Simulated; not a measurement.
# 1T-IrS2 bilayer (AA) in a perpendicular field, part 2 of 3

Wanted: the out-of-plane response of the 1T-IrS2 bilayer (AA). A positive field points along +c.

Plane-wave DFT, r2SCAN-D4, built-in PAW.

So far. Step 2 (Relaxation): The lattice constant a goes from 3.352 to 3.507 Å.

### Step 3. Single point, field 0

A sawtooth potential applies the field, turning back in the middle of the vacuum. With the dipole correction the typed value is the field outside the slab. The induced dipole is small, so the SCF threshold is tight.

The cell differs from the one that the last finished run ended in (c 47.556 → 25.267 Å).

input.yaml

```yaml
crystal:
  lattice:
    - [3.5074969582, 0.0, 0.0]
    - [-1.7537484791, 3.0375814695, 0.0]
    - [0.0, 0.0, 25.2665727862]
  atoms:
    - { symbol: S, position: [0.6666666667, 0.3333333333, 0.3562018512] }
    - { symbol: Ir, position: [0.0, 0.0, 0.4045029868] }
    - { symbol: S, position: [0.3333333333, 0.6666666667, 0.4527285129] }
    - { symbol: S, position: [0.6666666667, 0.3333333333, 0.547271487] }
    - { symbol: Ir, position: [0.0, 0.0, 0.5954970127] }
    - { symbol: S, position: [0.3333333333, 0.6666666667, 0.6437981488] }
kpoints:
  mp_grid: { grid: [18, 18, 1] }
  band_path:
    path: [[0, 0, 0], [0.5, 0, 0], [0.33333333, 0.33333333, 0], [0, 0, 0]]
    npoints: 16
hamiltonian:
  xc: r2scan
  dispersion: d4
scf:
  occupations: { method: fermi_dirac, width: 0.05 }
  convergence: { dr2_threshold: 1.0e-10 }
efield:
  axis: 3
  dipole_correction: true
  ramp_position: 0.97
  ramp_width: 0.06
  amplitude: 0
output:
  dos: { projected: true, e_range: [-6, 5] }
  bader: true
  write_potential: true
  write_density: true
  volumetric_format: npy
  elf: true
```

On the command line:

```sh
> dft run input.yaml --threads 4 --pin off --max-ram 12288MiB --backend cpu --events-out ev --progress --plain --runs-dir out
```

Numbers of over 12 decimals in the logs are rounded to 6 here.

Log:

```text
[...]
Crystal: 6 atoms, lattice volume = 269.198 Å³
Basis set: ecut = 500 eV, 6777 PW (Γ), exchange–correlation on 108×108×768 points (64 copies of the dense FFT grid, shifted against one another)
Bands: 35, of which v1, the nominal top of the filled ones, is band 29 counted from 1 (28 counted from 0)
Symmetry: 6 space group operations
k-points: 37 of 324 (time reversal used)
[...]
SCF iter   1: F=—  HF=-27523.427645 eV  |F-HF|=—  |Δ(HF+E_count)|=         —  Δρ=7.35e-3  dr2=2.09e-1  dr2_τ=2.45e-1  ethr=1.77e-3  p=0.000 e·Å  D=3.60e-10 V/Å  ΔV_dip=-0.00 eV  dr2_dipole=3.15e-6  V_vac-E_F(+/−)=5.83/5.83 eV  ⟨swp⟩=9.4  Hψ=6746  notcnv=0  defer=24
efield: sawtooth ramp at fractional position 0.9700 (set: `efield.ramp_position`, or a place that a band, a saddle search or an elastic batch's reference lends), width 0.0600; the density the first Hamiltonian is built on has a dipole p = 0.000 e·Å; the dipole correction subtracts the counter field D = 3.60e-10 V/Å, which shifts the + side's vacuum level by -0.00 eV against the − side's; the planar-averaged density in the ramp window peaks in size at 3.0e-6 e/Å³
[...]
SCF iter   2: F=—  HF=-27523.529761 eV  |F-HF|=—  |Δ(HF+E_count)|=   1.02e-1  Δρ=2.57e-3  dr2=1.07e-2  dr2_τ=7.19e-3  ethr=3.61e-4  p=-0.000 e·Å  D=-2.19e-5 V/Å  ΔV_dip=0.00 eV  dr2_dipole=2.19e-6  V_vac-E_F(+/−)=6.09/6.09 eV  ⟨swp⟩=2.0  Hψ=2389  notcnv=0  defer=37
[...]
SCF iter  11: F=-27523.531523 eV  HF=-27523.531523 eV  |F-HF|=1.27e-10  |Δ(HF+E_count)|=  5.35e-10  Δρ=3.25e-8  dr2=3.25e-12  dr2_τ=3.73e-13  ethr=1.00e-12  p=-0.000 e·Å  D=-2.23e-9 V/Å  ΔV_dip=0.00 eV  dr2_dipole=9.36e-16  V_vac-E_F(+/−)=6.08/6.08 eV  ⟨swp⟩=1.9  Hψ=2890  notcnv=0
SCF 1 converged in 11 iterations: F = -27523.531523 eV  dr2 = 3.25e-12
[...]
NSCF: frozen V_eff on 49 k-points
efield: sawtooth ramp at fractional position 0.9700 (kept from the solve that this one continues, or follows in the run), width 0.0600; the density the first Hamiltonian is built on has a dipole p = -0.000 e·Å; the dipole correction subtracts the counter field D = -2.23e-9 V/Å, which shifts the + side's vacuum level by +0.00 eV against the − side's; the planar-averaged density in the ramp window peaks in size at 2.5e-6 e/Å³
[...]
SCF converged after 11 iterations
[...]
Free energy (F): -27523.531523 eV
[...]
Internal energy: -27523.489152 eV  (E = F + TS)
E sigma→0 (E₀):  -27523.510337 eV
Entropy (-TS):   -0.042371 eV (-7.062 meV/atom)
Fermi energy:    0.564695 eV
Dipole field:    D = -0.000000 V/Å  (p = -0.000000 e·Å, saw-weighted, corrected)
Work function:   Φ+ = 6.0771 eV   Φ− = 6.0771 eV
Levels:          The Fermi level and band energies are counted from a zero that moves with the ramp; work functions are not
[...]
--- Band table (eV; the first three rows and the last of 37) ---
  k-point 0: bands = [... 25 lower, -0.0898, -0.0451, -0.0451, 0.1296, 0.9653, 4.2003, 4.2003, 4.7168, ... 2 higher]
  k-point 1: bands = [... 25 lower, -0.1859, 0.0067, 0.0285, 0.3942, 1.1329, 3.9778, 4.1255, 4.4897, ... 2 higher]
  k-point 2: bands = [... 25 lower, 0.0063, 0.1079, 0.1941, 0.6210, 1.3716, 3.5818, 3.9502, 3.9875, ... 2 higher]
  k-point 36: bands = [... 25 lower, -1.3130, 0.1486, 0.1486, 0.4333, 0.4333, 3.2256, 3.2256, 3.9661, ... 2 higher]
--- Bader charges: 6 sites ---
  site symbol  charge [e]  shift [e]
     0      S     -0.3278     0.0065
     1     Ir      0.6515     0.0129
     2      S     -0.3237     0.0064
     3      S     -0.3237     0.0064
     4     Ir      0.6515     0.0129
     5      S     -0.3278     0.0065
  estimated error of the sums over rays = 4.2e-4 e
```

The job ended after 50 s (4 threads of Arm Neoverse V1, shared host; peak memory 1.3 GiB).

This step gave:

```yaml
energy_at_zero_smearing: -27523.5103 eV
work_function_upper_face: 6.077 eV
dipole_along_the_normal: -5.61e-8 e·Å
```

Running mean over a fixed 2.5 Å (it still follows the layers) of the planar mean; the ramp of the sawtooth is left out. The electron's electrostatic potential energy less the Fermi level by z:

| z (Å) | electron's electrostatic potential energy less the Fermi level (eV) |
| --- | --- |
| 3.5 | 6.08 |
| 4.0 | 6.08 |
| 4.5 | 6.08 |
| 5.0 | 6.08 |
| 5.5 | 6.07 |
| 6.0 | 6.06 |
| 6.5 | 5.97 |
| 7.0 | 5.55 |
| 7.5 | 3.99 |
| 8.0 | 1.55 |
| 8.5 | -1.46 |
| 9.0 | -5.09 |
| 9.5 | -8.33 |
| 10.0 | -9.74 |
| 10.5 | -9.69 |
| 11.0 | -8.11 |
| 11.5 | -4.91 |
| 12.0 | -2.05 |
| 12.5 | -1.09 |
| 13.0 | -1.34 |
| 13.5 | -3.18 |
| 14.0 | -6.51 |
| 14.5 | -9.11 |
| 15.0 | -9.84 |
| 15.5 | -9.34 |
| 16.0 | -6.98 |
| 16.5 | -3.34 |
| 17.0 | 0.0300 |
| 17.5 | 2.75 |
| 18.0 | 4.89 |
| 18.5 | 5.83 |
| 19.0 | 6.03 |
| 19.5 | 6.07 |
| 20.0 | 6.07 |
| 20.5 | 6.08 |
| 21.0 | 6.08 |
| 21.5 | 6.08 |
| 22.0 | 6.08 |

The density of states has structure finer than the step of the table below, so its rows give means over 0.25 eV, whole bins alone (the curve runs from -6 to 1.99 eV). Peaks (eV: height): -5.780: 11.5, -5.450: 11.7, -3.820: 18.6, -1.750: 11.0, -1.560: 13.5, -1.420: 12.0, -1.040: 9.87.

The density of states by energy, zero at the Fermi level; means over each step:

| energy (eV) | density of states (states/eV a cell) |
| --- | --- |
| -5.75 | 7.65 |
| -5.50 | 8.77 |
| -5.25 | 6.47 |
| -5.00 | 5.65 |
| -4.75 | 4.17 |
| -4.50 | 3.08 |
| -4.25 | 3.88 |
| -4.00 | 3.45 |
| -3.75 | 8.60 |
| -3.50 | 4.76 |
| -3.25 | 3.78 |
| -3.00 | 3.45 |
| -2.75 | 2.39 |
| -2.50 | 3.93 |
| -2.25 | 1.96 |
| -2.00 | 2.04 |
| -1.75 | 6.70 |
| -1.50 | 8.35 |
| -1.25 | 6.34 |
| -1.00 | 6.56 |
| -0.75 | 5.05 |
| -0.50 | 5.77 |
| -0.25 | 6.97 |
| 0.00 | 5.03 |
| 0.25 | 2.56 |
| 0.50 | 1.28 |
| 0.75 | 1.39 |
| 1.00 | 0.0187 |
| 1.25 | 0 |

Projected DOS per atom over height of the atomic layer and energy from the Fermi level. Layers: S Ir S S Ir S from below.

Ten even steps from '_' (0.00 states/eV) to '@' (2.99 states/eV), each cell a mean:
```
____________
____________
____________
____________
__..____..__
::==....==::
::==::::==::
::==::::==::
::++::::++::
..@@....@@..
..==....==..
..__....__..
............
..::....::..
..--....--..
::==----==::
::--....--::
::::....::::
::::::::::::
::==::::==::
--**----**--
::==::::==::
```
Columns: height of the atomic layer (Å) from 9 to 16.3 (not evenly spaced); rows upwards: energy from the Fermi level (eV) from -5.96 to 1.96.

Electronic bands along the path, in eV, zero at the Fermi level:

| point | band 26 | band 27 | band 28 | band 29 | band 30 | band 31 | band 32 | band 33 |
| --- | --- | --- | --- | --- | --- | --- | --- | --- |
| Γ | -0.65 | -0.61 | -0.61 | -0.44 | 0.40 | 3.64 | 3.64 | 4.15 |
| halfway | -0.59 | -0.41 | -0.19 | 0.04 | 0.54 | 2.44 | 3.03 | 3.08 |
| M | -1.41 | -1.40 | -1.26 | -1.14 | -1.05 | 3.34 | 3.53 | 4.04 |
| halfway | -1.64 | -0.96 | -0.79 | -0.46 | -0.18 | 2.95 | 3.04 | 3.28 |
| K | -1.88 | -0.42 | -0.42 | -0.13 | -0.13 | 2.66 | 2.66 | 3.40 |
| halfway | -1.01 | -0.30 | -0.02 | 0.00 | 0.43 | 2.65 | 2.75 | 2.85 |
| Γ | -0.65 | -0.61 | -0.61 | -0.44 | 0.40 | 3.64 | 3.64 | 4.15 |

ELF in the ca plane at fractional y = 0.000, with atoms of Ir within 0.2 Å of it. It is the smooth field of the valence electrons, not physical close to the nuclei.

Ten even steps from '0' (0.00) to '9' (0.70), each cell a mean:
```
00000000000000000001358889632000134798974210
00000000000000000013435785343100244478644321
00000000000000001357764444676311577534457765
00000000000000014799986325899623799732479998
00000000000000025899986225899623899732479999
00000000000000013578985334798512688633468987
00000000000000000135554554455201355446445542
00000000000000000012347997432000133589853310
00000000000000000001369769742000135985985210
```
Columns run along c (16.0 Å, from fractional 0.06 to 0.70 of the cell), rows up along a (3.5 Å). Atoms in or near the plane, at fractional coordinates: Ir at (0.40, 0.00), Ir at (0.60, 0.00).

Electrostatic potential energy in the ca plane at fractional y = 0.000, with atoms of Ir within 0.2 Å of it. With pseudopotentials it is smooth inside the atoms' cores, unlike the true potential.

Ten even steps from '0' (-61 eV) to '9' (7 eV), each cell a mean:
```
99999999999999999999972001589999998300048999
99999999999999999999985324799999998632378999
99999999999999999999998878899999999887889999
99999999999999999999889999889999988999998899
99999999999999999999889999888999988899988899
99999999999999999999988888889999998888898999
99999999999999999999987557899999999865689999
99999999999999999999973002699999998510158999
99999999999999999999961000589999997300038999
```
Columns run along c (16.0 Å, from fractional 0.06 to 0.70 of the cell; values clipped at the 3rd and 97th percentile), rows up along a (3.5 Å). Atoms in or near the plane, at fractional coordinates: Ir at (0.40, 0.00), Ir at (0.60, 0.00).

Valence density in the ca plane at fractional y = 0.000, with atoms of Ir within 0.2 Å of it. It is the smooth field of the valence electrons, not physical close to the nuclei.

Values in e/Å³, 5 rows by 16 columns, each cell a mean:
```
0.0 0.0 0.0 0.0 0.0 0.0 0.0 0.4 4.9 2.3 0.1 0.1 0.6 5.5 1.5 0.1
0.0 0.0 0.0 0.0 0.0 0.0 0.1 0.3 0.6 0.5 0.2 0.1 0.4 0.6 0.4 0.2
0.0 0.0 0.0 0.0 0.0 0.0 0.1 0.4 0.3 0.4 0.3 0.2 0.4 0.3 0.4 0.2
0.0 0.0 0.0 0.0 0.0 0.0 0.1 0.3 1.2 0.7 0.2 0.1 0.4 1.3 0.5 0.1
0.0 0.0 0.0 0.0 0.0 0.0 0.0 0.4 6.3 3.1 0.1 0.0 0.8 7.0 2.1 0.1
```
Columns run along c (16.0 Å, from fractional 0.06 to 0.70 of the cell), rows up along a (3.5 Å). Atoms in or near the plane, at fractional coordinates: Ir at (0.40, 0.00), Ir at (0.60, 0.00).

The work function of the upper face is 6.08 eV.

### Step 4. Atoms held, field 0.1 V/Å

Edit input.yaml of step 3 so:

```diff
@@ -26,8 +26,6 @@
   dipole_correction: true
-  ramp_position: 0.97
-  ramp_width: 0.06
-  amplitude: 0
+  ramp_position: 0.9505
+  ramp_width: 0.0989
+  amplitude: 0.1
 output:
-  dos: { projected: true, e_range: [-6, 5] }
-  bader: true
   write_potential: true
@@ -35,2 +33 @@
   volumetric_format: npy
-  elf: true
```

Log:

```text
[...]
Crystal: 6 atoms, lattice volume = 269.198 Å³
Basis set: ecut = 500 eV, 6777 PW (Γ), exchange–correlation on 108×108×768 points (64 copies of the dense FFT grid, shifted against one another)
Bands: 35, of which v1, the nominal top of the filled ones, is band 29 counted from 1 (28 counted from 0)
Symmetry: 6 space group operations
k-points: 37 of 324 (time reversal used)
[...]
k-point 0: bands = [... 25 lower, -0.0903, -0.0454, -0.0454, 0.1296, 0.9650, 4.2001, 4.2001, 4.7166, ... 2 higher]
  k-point 1: bands = [... 25 lower, -0.1861, 0.0064, 0.0282, 0.3941, 1.1326, 3.9776, 4.1253, 4.4895, ... 2 higher]
  k-point 2: bands = [... 25 lower, 0.0061, 0.1076, 0.1939, 0.6208, 1.3713, 3.5816, 3.9499, 3.9873, ... 2 higher]
  k-point 36: bands = [... 25 lower, -1.3132, 0.1469, 0.1497, 0.4311, 0.4351, 3.2226, 3.2281, 3.9641, ... 2 higher]
[key lines of the parts left out:]
SCF converged after 13 iterations
Free energy (F): -27523.534271 eV
Fermi energy:    0.564443 eV
Dipole field:    D = 0.036947 V/Å  (p = 0.054965 e·Å, saw-weighted, corrected)
```

The job ended after 39 s (4 threads; peak memory 1.3 GiB; 2.6 min of CPU time).

The dipole is 0.0550 e·Å.

### Step 5. Atoms held, field -0.1 V/Å

Edit input.yaml of step 4 so:

```diff
@@ -28,3 +28,3 @@
   ramp_width: 0.0989
-  amplitude: 0.1
+  amplitude: -0.1
 output:
```

Log:

```text
[...]
Crystal: 6 atoms, lattice volume = 269.198 Å³
Basis set: ecut = 500 eV, 6777 PW (Γ), exchange–correlation on 108×108×768 points (64 copies of the dense FFT grid, shifted against one another)
Bands: 35, of which v1, the nominal top of the filled ones, is band 29 counted from 1 (28 counted from 0)
Symmetry: 6 space group operations
k-points: 37 of 324 (time reversal used)
[...]
k-point 0: bands = [... 25 lower, -0.0905, -0.0455, -0.0455, 0.1294, 0.9649, 4.1999, 4.1999, 4.7164, ... 2 higher]
  k-point 1: bands = [... 25 lower, -0.1863, 0.0062, 0.0281, 0.3939, 1.1325, 3.9774, 4.1251, 4.4893, ... 2 higher]
  k-point 2: bands = [... 25 lower, 0.0059, 0.1075, 0.1937, 0.6206, 1.3712, 3.5814, 3.9498, 3.9871, ... 2 higher]
  k-point 36: bands = [... 25 lower, -1.3134, 0.1467, 0.1496, 0.4309, 0.4349, 3.2224, 3.2280, 3.9639, ... 2 higher]
[key lines of the parts left out:]
SCF converged after 13 iterations
Free energy (F): -27523.534271 eV
Fermi energy:    0.564283 eV
Dipole field:    D = -0.036947 V/Å  (p = -0.054966 e·Å, saw-weighted, corrected)
```

Elapsed: 39 s, on 4 threads; peak memory 1.3 GiB.

The dipole is -0.0550 e·Å.

### Step 6. Single point, field 0.2 V/Å

Edit input.yaml of step 5 so:

```diff
@@ -28,3 +28,3 @@
   ramp_width: 0.0989
-  amplitude: -0.1
+  amplitude: 0.2
 output:
```

Log:

```text
[...]
Crystal: 6 atoms, lattice volume = 269.198 Å³
Basis set: ecut = 500 eV, 6777 PW (Γ), exchange–correlation on 108×108×768 points (64 copies of the dense FFT grid, shifted against one another)
Bands: 35, of which v1, the nominal top of the filled ones, is band 29 counted from 1 (28 counted from 0)
Symmetry: 6 space group operations
k-points: 37 of 324 (time reversal used)
[...]
k-point 0: bands = [... 25 lower, -0.0920, -0.0463, -0.0463, 0.1293, 0.9641, 4.1992, 4.1992, 4.7157, ... 2 higher]
  k-point 1: bands = [... 25 lower, -0.1871, 0.0052, 0.0273, 0.3934, 1.1317, 3.9766, 4.1243, 4.4886, ... 2 higher]
  k-point 2: bands = [... 25 lower, 0.0051, 0.1065, 0.1929, 0.6200, 1.3704, 3.5805, 3.9490, 3.9863, ... 2 higher]
  k-point 36: bands = [... 25 lower, -1.3140, 0.1445, 0.1503, 0.4282, 0.4361, 3.2189, 3.2299, 3.9614, ... 2 higher]
[key lines of the parts left out:]
SCF converged after 16 iterations
Free energy (F): -27523.542516 eV
Fermi energy:    0.563518 eV
Dipole field:    D = 0.073898 V/Å  (p = 0.109937 e·Å, saw-weighted, corrected)
```

Run time: 39 s. Hardware: 4 threads; peak memory 1.3 GiB.

The dipole is 0.110 e·Å.

### Step 7. Single point, field -0.2 V/Å

Edit input.yaml of step 6 so:

```diff
@@ -28,3 +28,3 @@
   ramp_width: 0.0989
-  amplitude: 0.2
+  amplitude: -0.2
 output:
```

Log:

```text
[...]
Crystal: 6 atoms, lattice volume = 269.198 Å³
Basis set: ecut = 500 eV, 6777 PW (Γ), exchange–correlation on 108×108×768 points (64 copies of the dense FFT grid, shifted against one another)
Bands: 35, of which v1, the nominal top of the filled ones, is band 29 counted from 1 (28 counted from 0)
Symmetry: 6 space group operations
k-points: 37 of 324 (time reversal used)
[...]
k-point 0: bands = [... 25 lower, -0.0923, -0.0466, -0.0466, 0.1289, 0.9638, 4.1988, 4.1988, 4.7154, ... 2 higher]
  k-point 1: bands = [... 25 lower, -0.1874, 0.0049, 0.0270, 0.3930, 1.1314, 3.9763, 4.1240, 4.4882, ... 2 higher]
  k-point 2: bands = [... 25 lower, 0.0048, 0.1062, 0.1926, 0.6197, 1.3701, 3.5802, 3.9487, 3.9860, ... 2 higher]
  k-point 36: bands = [... 25 lower, -1.3144, 0.1442, 0.1499, 0.4279, 0.4358, 3.2186, 3.2296, 3.9611, ... 2 higher]
[key lines of the parts left out:]
SCF converged after 16 iterations
Free energy (F): -27523.542516 eV
Fermi energy:    0.563200 eV
Dipole field:    D = -0.073898 V/Å  (p = -0.109937 e·Å, saw-weighted, corrected)
```

The job ended after 39 s (4 threads; peak memory 1.3 GiB).

The dipole is -0.110 e·Å.

### Step 8. Atoms held, field 0.35 V/Å

Edit input.yaml of step 7 so:

```diff
@@ -26,6 +26,8 @@
   dipole_correction: true
-  ramp_position: 0.9505
-  ramp_width: 0.0989
-  amplitude: -0.2
+  ramp_position: 0.9273
+  ramp_width: 0.1453
+  amplitude: 0.35
 output:
+  dos: { projected: true, e_range: [-6, 5] }
+  bader: true
   write_potential: true
@@ -33 +35,2 @@
   volumetric_format: npy
+  elf: true
```

Log:

```text
[...]
Crystal: 6 atoms, lattice volume = 269.198 Å³
Basis set: ecut = 500 eV, 6777 PW (Γ), exchange–correlation on 108×108×768 points (64 copies of the dense FFT grid, shifted against one another)
Bands: 35, of which v1, the nominal top of the filled ones, is band 29 counted from 1 (28 counted from 0)
Symmetry: 6 space group operations
k-points: 37 of 324 (time reversal used)
[...]
k-point 36: bands = [... 25 lower, -1.3164, 0.1397, 0.1498, 0.4226, 0.4365, 3.2120, 3.2313, 3.9561, ... 2 higher]
--- Bader charges: 6 sites ---
  site symbol  charge [e]  shift [e]
     0      S     -0.3478     0.0065
     1     Ir      0.6512     0.0130
     2      S     -0.3241     0.0065
     3      S     -0.3232     0.0064
     4     Ir      0.6518     0.0129
     5      S     -0.3079     0.0065
  estimated error of the sums over rays = 4.0e-4 e
[key lines of the parts left out:]
SCF converged after 15 iterations
Free energy (F): -27523.565194 eV
Fermi energy:    0.560860 eV
Dipole field:    D = 0.129354 V/Å  (p = 0.192437 e·Å, saw-weighted, corrected)
```

It took 53 s on 4 threads; peak memory 1.3 GiB; 3.5 min of CPU time.

The dipole is 0.192 e·Å.

(Part 2 of 3 ends here.)

[Logs are printed without paths, hosts, clocks, repeated set-up lines and the standing remarks that a program may print on its own settings, such as how far it seeks lower states.]

[Hosts, paths, dates, database ids (printed as entryN), source tags and the programs' standing remarks are cut or masked in the printed files.]

[Maps of the electrostatic potential energy from the program leave out the sawtooth potential of an applied field or a dipole correction, so their vacuum need not be flat; planar profiles and work functions include it.]
